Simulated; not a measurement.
# Pb/HfS2/Pb: the effect of an inserted layer, part 2 of 7

Aim: how does a layer inserted at one face change the conductance of Pb/HfS2/Pb? Both electrodes are Pb fcc(111); the barrier is HfS2 1T layers (two layers in the relaxed core). In the first transport cell, after relaxation, the nearest pair of electrode and barrier is Pb–S at 3.61 Å, at a slant, too long for a bond, at the lower face and Pb–S at 3.61 Å, at a slant, too long for a bond, at the upper one. A gap without bonds adds to the barrier. Added layers are forced onto the same net, whatever their own spacing. All share a net of side 3.63 Å, which strains the lower electrode by +2.1 % and the barrier by +0.0 %, against typed lattice constants near PBE's. The first steps treat the bulk electrodes alone.

PBE+D3(BJ) DFT, plane waves, PAW files (the session's first sound run).

So far: Set-up; Layer spacing of the electrode.

**3. Relaxation, 14 atoms**

System of this step: Pb/HfS2/Pb. The cell holds 14 atoms: 8 Pb, 4 S and 2 Hf. Cell: a = 3.630 Å, b = 3.630 Å, c = 47.723 Å, α = 90.0°, β = 90.0°, γ = 120.0°. Vacuum lies along c.

The starting distances are typed guesses, too rough for a quantity that is exponential in distance. A short slab in vacuum serves: only the barrier and the layers next to it are taken over, and later cells can add or drop layers in the barrier's middle. The dipole correction removes the field that unlike faces would set up across the vacuum. Dispersion is added because the sheets are held by van der Waals forces.

Contents of input.yaml:

```yaml
crystal:
  lattice:
    - [3.63, 0.0, 0.0]
    - [-1.815, 3.1436722157, 0.0]
    - [0.0, 0.0, 47.7232260382]
  atoms:
    - { symbol: Pb, position: [0.0, 0.0, 0.1676332609] }
    - { symbol: Pb, position: [0.33333333, 0.66666667, 0.2276083417] }
    - { symbol: Pb, position: [0.66666667, 0.33333333, 0.2875834226] }
    - { symbol: Pb, position: [0.0, 0.0, 0.3475585034] }
    - { symbol: S, position: [0.33333333, 0.66666667, 0.4083255605] }
    - { symbol: Hf, position: [0.0, 0.0, 0.438709089] }
    - { symbol: S, position: [0.66666667, 0.33333333, 0.4690926175] }
    - { symbol: S, position: [0.33333333, 0.66666667, 0.5309073825] }
    - { symbol: Hf, position: [0.0, 0.0, 0.561290911] }
    - { symbol: S, position: [0.66666667, 0.33333333, 0.5916744395] }
    - { symbol: Pb, position: [0.0, 0.0, 0.6524414966] }
    - { symbol: Pb, position: [0.33333333, 0.66666667, 0.7124165774] }
    - { symbol: Pb, position: [0.66666667, 0.33333333, 0.7723916583] }
    - { symbol: Pb, position: [0.0, 0.0, 0.8323667391] }
kpoints:
  mp_grid: { grid: [8, 8, 1] }
scf:
  occupations: { method: fermi_dirac, width: 0.1 }
  max_iter: 150
hamiltonian:
  xc: pbe
  dispersion: d3bj
efield:
  axis: 3
  dipole_correction: true
relax:
  f_tol: 0.04
  max_steps: 60
output:
  forces: true
```

Launch:

```console
> dft run input.yaml --threads 4 --pin off --max-ram 10240MiB --backend cpu --events-out ev --progress --plain --runs-dir out
```

Numbers of over 12 decimals in the logs are rounded to 6 here.

The program printed:

```text
[...]
Crystal: 14 atoms, lattice volume = 544.595 Å³
Basis set: ecut = 420 eV, 10455 PW (Γ), exchange–correlation on 50×50×640 points (8 copies of the dense FFT grid, shifted against one another)
Bands: 113, of which v1, the nominal top of the filled ones, is band 94 counted from 1 (93 counted from 0)
Symmetry: 6 space group operations
k-points: 10 of 64 (time reversal used)
[...]
SCF iter   1: F=—  HF=-130315.895515 eV  |F-HF|=—  |Δ(HF+E_count)|=         —  Δρ=1.74e-3  dr2=5.75e-1  ethr=1.77e-3  p=0.000 e·Å  D=1.87e-14 V/Å  ΔV_dip=-0.00 eV  dr2_dipole=3.19e-7  V_vac-E_F(+/−)=3.73/3.73 eV  ⟨swp⟩=6.5  Hψ=4290  notcnv=0  defer=2
efield: sawtooth ramp at fractional position 0.9500 (placed from the atoms, in the widest stretch of the axis that holds none; the zero of the levels goes with the place), width 0.1000; the density the first Hamiltonian is built on has a dipole p = 0.000 e·Å; the dipole correction subtracts the counter field D = 1.87e-14 V/Å, which shifts the + side's vacuum level by -0.00 eV against the − side's; the planar-averaged density in the ramp window peaks in size at 5.6e-5 e/Å³
[...]
SCF iter   2: F=—  HF=-130315.887716 eV  |F-HF|=—  |Δ(HF+E_count)|=   7.80e-3  Δρ=9.30e-4  dr2=1.85e-2  ethr=3.06e-4  p=0.000 e·Å  D=1.13e-5 V/Å  ΔV_dip=-0.00 eV  dr2_dipole=3.14e-7  V_vac-E_F(+/−)=3.84/3.84 eV  ⟨swp⟩=1.4  Hψ=1350  notcnv=0  defer=22
[...]
SCF iter   6: F=-130315.885294 eV  HF=-130315.885295 eV  |F-HF|=8.03e-7  |Δ(HF+E_count)|=   4.94e-6  Δρ=1.08e-5  dr2=1.71e-6  ethr=1.11e-8  p=0.000 e·Å  D=1.90e-7 V/Å  ΔV_dip=-0.00 eV  dr2_dipole=9.97e-11  V_vac-E_F(+/−)=3.87/3.87 eV  ⟨swp⟩=3.1  Hψ=3774  notcnv=0
WARN: efield: at this solve's end the planar-averaged density reaches 2.26e-5 e/Å³ inside the ramp window [0.9290, 0.0710] (bound 1e-5 e/Å³); the window's nearer edge stands 4.61 Å from this solve's nearest atom along the axis. Its work functions, free energy, forces, stress, dipole, levels and responses can be off, and this figure does not tell by how much. A short vacuum, a low `basis.ecutwfc` or `basis.ecutrho_ratio` and negative occupations (`scf.occupations.method`) can put density there. See the manual's quickstart, § The vacuum guard
WARN: dispersion: an atom stands within reach of a switch of its C6 between two reference coordination numbers of its element: through that C6 alone, e_disp changes by 0.025 eV or more while the distances to its neighbours run over a stretch of 0.05 Å that contains this geometry (sites counted from 0 in the run's list of atoms or, in a supercell that it derives, in that cell's: here a list of 14) — site 0 (Pb): coordination number 3.233 (about 2.79 to 3.67 with every neighbour 0.05 Å farther or nearer), switch near 3.409 between the references 2.908 (weight 0.80) and 3.910 (weight 0.20), e_disp changing by some 0.03 eV; [rest of the remark cut]
SCF 1 converged in 6 iterations: F = -130315.885294 eV  dr2 = 1.71e-6
[...]
relax step   1: F+E_penalty+E_count = -130315.88529395 eV  Δ(F+E_penalty+E_count) = +0.000e0 eV  max|allowed force component| = 5.387e-1 eV/Å  Δτ_max = 0.0000 Å  (6 SCF iters, dr2 threshold 4.00e-5 eV, accepted)
[...]
SCF iter   1: F=—  HF=-130315.912920 eV  |F-HF|=—  |Δ(HF+E_count)|=         —  Δρ=4.82e-3  dr2=1.32e-1  ethr=7.33e-5  p=0.000 e·Å  D=1.90e-7 V/Å  ΔV_dip=-0.00 eV  dr2_dipole=5.76e-11  V_vac-E_F(+/−)=3.87/3.87 eV  ⟨swp⟩=1.5  Hψ=3972  notcnv=0  defer=15
efield: sawtooth ramp at fractional position 0.9500 (handed on by an earlier solve), width 0.1000; the density the first Hamiltonian is built on has a dipole p = 0.000 e·Å; the dipole correction subtracts the counter field D = 1.90e-7 V/Å, which shifts the + side's vacuum level by -0.00 eV against the − side's; the planar-averaged density in the ramp window peaks in size at 9.1e-6 e/Å³
[...]
SCF iter   2: F=—  HF=-130315.909688 eV  |F-HF|=—  |Δ(HF+E_count)|=   3.23e-3  Δρ=2.01e-3  dr2=3.06e-2  ethr=7.03e-5  p=0.000 e·Å  D=8.08e-7 V/Å  ΔV_dip=-0.00 eV  dr2_dipole=1.11e-11  V_vac-E_F(+/−)=3.88/3.88 eV  ⟨swp⟩=2.1  Hψ=2173  notcnv=0  defer=15
[...]
SCF iter   6: F=-130315.902449 eV  HF=-130315.902451 eV  |F-HF|=2.10e-6  |Δ(HF+E_count)|=   6.32e-7  Δρ=1.46e-5  dr2=1.88e-6  ethr=9.65e-9  p=-0.000 e·Å  D=-1.04e-8 V/Å  ΔV_dip=0.00 eV  dr2_dipole=2.04e-12  V_vac-E_F(+/−)=3.89/3.89 eV  ⟨swp⟩=4.6  Hψ=3612  notcnv=0
[...]
SCF 2 converged in 6 iterations: F = -130315.902449 eV  dr2 = 1.88e-6
relax step   2: F+E_penalty+E_count = -130315.90244855 eV  Δ(F+E_penalty+E_count) = -1.715e-2 eV  max|allowed force component| = 3.261e-1 eV/Å  Δτ_max = 0.1342 Å  (6 SCF iters, dr2 threshold 1.81e-5 eV, accepted)
SCF iter   1: F=—  HF=-130315.924815 eV  |F-HF|=—  |Δ(HF+E_count)|=         —  Δρ=3.47e-3  dr2=4.93e-2  ethr=3.15e-4  p=-0.000 e·Å  D=-1.04e-8 V/Å  ΔV_dip=0.00 eV  dr2_dipole=2.84e-11  V_vac-E_F(+/−)=3.89/3.89 eV  ⟨swp⟩=5.2  Hψ=2788  notcnv=0  defer=31
[...]
SCF iter   5: F=-130315.919059 eV  HF=-130315.919062 eV  |F-HF|=2.85e-6  |Δ(HF+E_count)|=   2.24e-6  Δρ=2.28e-5  dr2=5.94e-6  ethr=3.54e-9  p=0.000 e·Å  D=6.88e-9 V/Å  ΔV_dip=-0.00 eV  dr2_dipole=1.65e-12  V_vac-E_F(+/−)=3.89/3.89 eV  ⟨swp⟩=3.2  Hψ=4575  notcnv=0
[...]
SCF 3 converged in 5 iterations: F = -130315.919059 eV  dr2 = 5.94e-6
relax step   3: F+E_penalty+E_count = -130315.91905916 eV  Δ(F+E_penalty+E_count) = -1.661e-2 eV  max|allowed force component| = 3.650e-2 eV/Å  Δτ_max = 0.0887 Å  (5 SCF iters, dr2 threshold 6.65e-6 eV, accepted)
[...]
SCF iter   4: F=-130315.919063 eV  HF=-130315.919063 eV  |F-HF|=1.02e-7  |Δ(HF+E_count)|=   1.21e-7  Δρ=2.23e-6  dr2=7.31e-8  ethr=5.32e-11  p=0.000 e·Å  D=8.32e-9 V/Å  ΔV_dip=-0.00 eV  dr2_dipole=7.67e-13  V_vac-E_F(+/−)=3.89/3.89 eV  ⟨swp⟩=4.1  Hψ=3983  notcnv=0
[...]
SCF 4 converged in 4 iterations: F = -130315.919063 eV  dr2 = 7.31e-8
[...]
relax step   4: F+E_penalty+E_count = -130315.91906333 eV  Δ(F+E_penalty+E_count) = -4.174e-6 eV  max|allowed force component| = 3.664e-2 eV/Å  Δτ_max = 0.0000 Å  (4 SCF iters, accepted)
SCF converged after 4 iterations
Free energy (F): -130315.919063 eV
[...]
Internal energy: -130315.752479 eV  (E = F + TS)
E sigma→0 (E₀):  -130315.835771 eV
Entropy (-TS):   -0.166584 eV (-11.899 meV/atom)
Fermi energy:    6.236192 eV
Dipole field:    D = -0.000001 V/Å  (p = -0.000002 e·Å, saw-weighted, corrected)
Work function:   Φ+ = 3.8879 eV   Φ− = 3.8879 eV
Levels:          The Fermi level and band energies are counted from a zero that moves with the ramp; work functions are not
Vacuum region:   at the solve's end the planar-averaged density reaches 1.79e-5 e/Å³ inside the ramp window [0.9290, 0.0710] (bound 1e-5 e/Å³)
[...]
--- Forces (eV/Å), atoms counted from 1 ---
  atom   1  Pb     0.00000000     0.00000000    -0.02682807
  atom   2  Pb     0.00000000    -0.00000000     0.03368997
  atom   3  Pb    -0.00000000     0.00000000     0.01815437
  atom   4  Pb     0.00000000    -0.00000000    -0.03663905
  atom   5  S      0.00000000     0.00000000     0.02542251
  atom   6  Hf     0.00000000    -0.00000000    -0.01302135
  atom   7  S      0.00000000    -0.00000000     0.02799838
  atom   8  S      0.00000000     0.00000000    -0.02799770
  atom   9  Hf     0.00000000     0.00000000     0.01302084
  atom  10  S      0.00000000    -0.00000000    -0.02542313
  atom  11  Pb     0.00000000     0.00000000     0.03663916
  atom  12  Pb     0.00000000    -0.00000000    -0.01815410
  atom  13  Pb    -0.00000000     0.00000000    -0.03368998
  atom  14  Pb     0.00000000    -0.00000000     0.02682830
  max |Σ_I F_I| component: 1.47e-7 eV/Å
--- Relaxed structure (4 steps of the walk, 4 accepted, 0 SCFs on fresh bases) ---
  F+E_penalty+E_count = -130315.91906333 eV   max|allowed force component| = 3.664e-2 eV/Å
  atoms:
    - { symbol: Pb, position: [3.56689457439795e-18, 0, 0.169466] }
    - { symbol: Pb, position: [0.333333, 0.666667, 0.228384] }
    - { symbol: Pb, position: [0.666667, 0.333333, 0.287395] }
    - { symbol: Pb, position: [-1.5705458992792894e-18, 0, 0.346751] }
    - { symbol: S, position: [0.333333, 0.666667, 0.408361] }
    - { symbol: Hf, position: [1.6843558464498793e-18, 0, 0.439575] }
    - { symbol: S, position: [0.666667, 0.333333, 0.469548] }
    - { symbol: S, position: [0.333333, 0.666667, 0.530452] }
    - { symbol: Hf, position: [-1.6843762242626356e-18, 0, 0.560425] }
    - { symbol: S, position: [0.666667, 0.333333, 0.591639] }
    - { symbol: Pb, position: [1.570533570473709e-18, 0, 0.653248] }
    - { symbol: Pb, position: [0.333333, 0.666667, 0.712605] }
    - { symbol: Pb, position: [0.666667, 0.333333, 0.771616] }
    - { symbol: Pb, position: [-3.566875158084114e-18, 0, 0.830534] }
```

It took 84 s on 4 threads of Arm Neoverse N1, shared host; peak memory 1.6 GiB; 5.5 min of CPU time.

The steps of the relaxation:

| step | energy less that of the first step (eV) | largest force component (eV/Å) |
| --- | --- | --- |
| 1 | 0.0000 | 0.5387 |
| 2 | -0.0172 | 0.3261 |
| 3 | -0.0338 | 0.0365 |
| 4 | -0.0338 | 0.0366 |

The run keeps the 6 symmetry operations that it works with, so distortions that break them were not tested.

The atoms that moved most (Å):

```csv
atom,dx,dy,dz,length
Pb1,0.000,0.000,0.087,0.087
Pb14,0.000,0.000,-0.087,0.087
Hf9,0.000,0.000,-0.041,0.041
Hf6,0.000,0.000,0.041,0.041
Pb4,0.000,0.000,-0.039,0.039
Pb11,0.000,0.000,0.039,0.039
Pb2,0.000,0.000,0.037,0.037
Pb13,0.000,0.000,-0.037,0.037
```

Numbers from this step:

| Item | Value |
| --- | --- |
| free energy | -130315.9191 eV |
| Fermi energy | 6.236 eV |

The largest force component on a free atom ends at 0.037 eV/Å. At one or more of this run's solves the program warned of density in the dipole ramp over its bound, where dipole, forces and levels can be off.

(Part 2 of 7 ends here.)

[Logs are printed without paths, hosts, clocks, repeated set-up lines and the standing remarks that a program may print on its own settings, such as how far it seeks lower states.]

[Hosts, paths, dates, database ids (printed as entryN), source tags and the programs' standing remarks are cut or masked in the printed files.]
